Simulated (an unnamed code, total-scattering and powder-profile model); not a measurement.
**KZn6Ge: G(r) from the structure**

Space group Fm-3m (no. 225), a = 8.3995 Å.

```csv
site,atom,x,y,z
4a,Ge,0,0,0
24d,Zn,1/4,0,3/4
4b,K,1/2,0,0
```

The structure is made up (other elements in a known structure type) and was relaxed with DFT (PBEsol) in that symmetry; it need not be stable.

G(r) = 4πr[ρ(r) − ρ₀] is calculated in real space: each pair gives a Gaussian of variance (Ui + Uj)(1 − δ₂/r² + Qbroad²r²) and weight bi bj/⟨b⟩², damped by exp(−(Qdamp r)²/2) and cut at Qmax. Settings: X-ray weights (bi = Z), Uiso Ge 0.0098, Zn 0.0121, K 0.0143 Å², Qmax 30 Å⁻¹, Qdamp 0.045 Å⁻¹, Qbroad 0 Å⁻¹, δ₂ 1 Å², r up to 15.0 Å.

Q: Where are the maxima of G(r), and which pairs make the first ones?

| maximum (Å) | G (Å⁻²) | heaviest pairs near it |
| --- | --- | --- |
| 2.97 | 9.0 | Zn–Zn 2.970 Å, 8 per Zn on average; Ge–Zn 2.970 Å, 12 per Ge on average; Zn–K 2.970 Å, 2 per Zn on average |
| 4.20 | 0.9 | Zn–Zn 4.200 Å, 6 per Zn on average; Ge–K 4.200 Å, 6 per Ge on average |

Weights bi bj/⟨b⟩² an atom pair: Ge–Ge 1.23, Ge–Zn 1.15, Ge–K 0.73, Zn–Zn 1.08, Zn–K 0.68, K–K 0.43.

Maxima of clear prominence from the shortest distance on, r in Å (G in Å⁻²): 2.97 (9.0), 4.20 (0.9), 5.14 (8.5), 5.94 (1.3), 6.64 (4.7), 7.27 (-2.0), 7.86 (9.9), 8.91 (4.2), 9.39 (0.3), 9.85 (-0.2), 10.70 (9.2), 11.50 (2.7), 12.25 (2.1), 12.94 (5.5), 13.61 (0.7), 14.21 (-0.1), 14.86 (4.4).

r in Å, G in Å⁻²: 1.00 -0.7, 1.20 -0.8, 1.40 -0.9, 1.60 -1.1, 1.80 -1.2, 2.00 -1.4, 2.20 -1.5, 2.40 -1.6, 2.60 -1.3, 2.80 3.7, 3.00 8.7, 3.20 1.0, 3.40 -2.1, 3.60 -2.4, 3.80 -2.4, 4.00 -1.1, 4.20 0.9, 4.40 -1.4, 4.60 -2.9, 4.80 -2.3, 5.00 4.3, 5.20 7.7, 5.40 -0.7, 5.60 -3.1, 5.80 -0.4, 6.00 0.9, 6.20 -2.7, 6.40 -1.5, 6.60 4.4, 6.80 0.8, 7.00 -3.4, 7.20 -2.2, 7.40 -2.7, 7.60 -0.9, 7.80 9.0, 8.00 4.6, 8.20 -3.2, 8.40 -3.5, 8.60 -3.4, 8.80 2.1, 9.00 2.7, 9.20 -1.3, 9.40 0.3, 9.60 -2.0, 9.80 -0.4, 10.00 -1.6, 10.20 -1.0, 10.40 0.0, 10.60 6.4, 10.80 6.4, 11.00 -4.0, 11.20 -5.2, 11.40 0.9, 11.60 1.3, 11.80 -3.3, 12.00 -2.8, 12.20 1.7, 12.40 0.3, 12.60 -0.5, 12.80 2.8, 13.00 4.9, 13.20 -0.7, 13.40 -1.4, 13.60 0.7, 13.80 -1.5, 14.00 -2.2, 14.20 -0.1, 14.40 -2.8, 14.60 -3.2, 14.80 3.7, 15.00 1.5

Run time: 16 s on 4 threads of Arm Neoverse V1, shared host (unnamed code, cell relaxation, PBEsol, KZn6Ge, 8 atoms, k-mesh 5×5×5, cutoff 420 eV).

[Logs are printed without paths, hosts, clocks, repeated set-up lines and the standing remarks that a program may print on its own settings, such as how far it seeks lower states.]

[A formula made up here can match a known compound.]
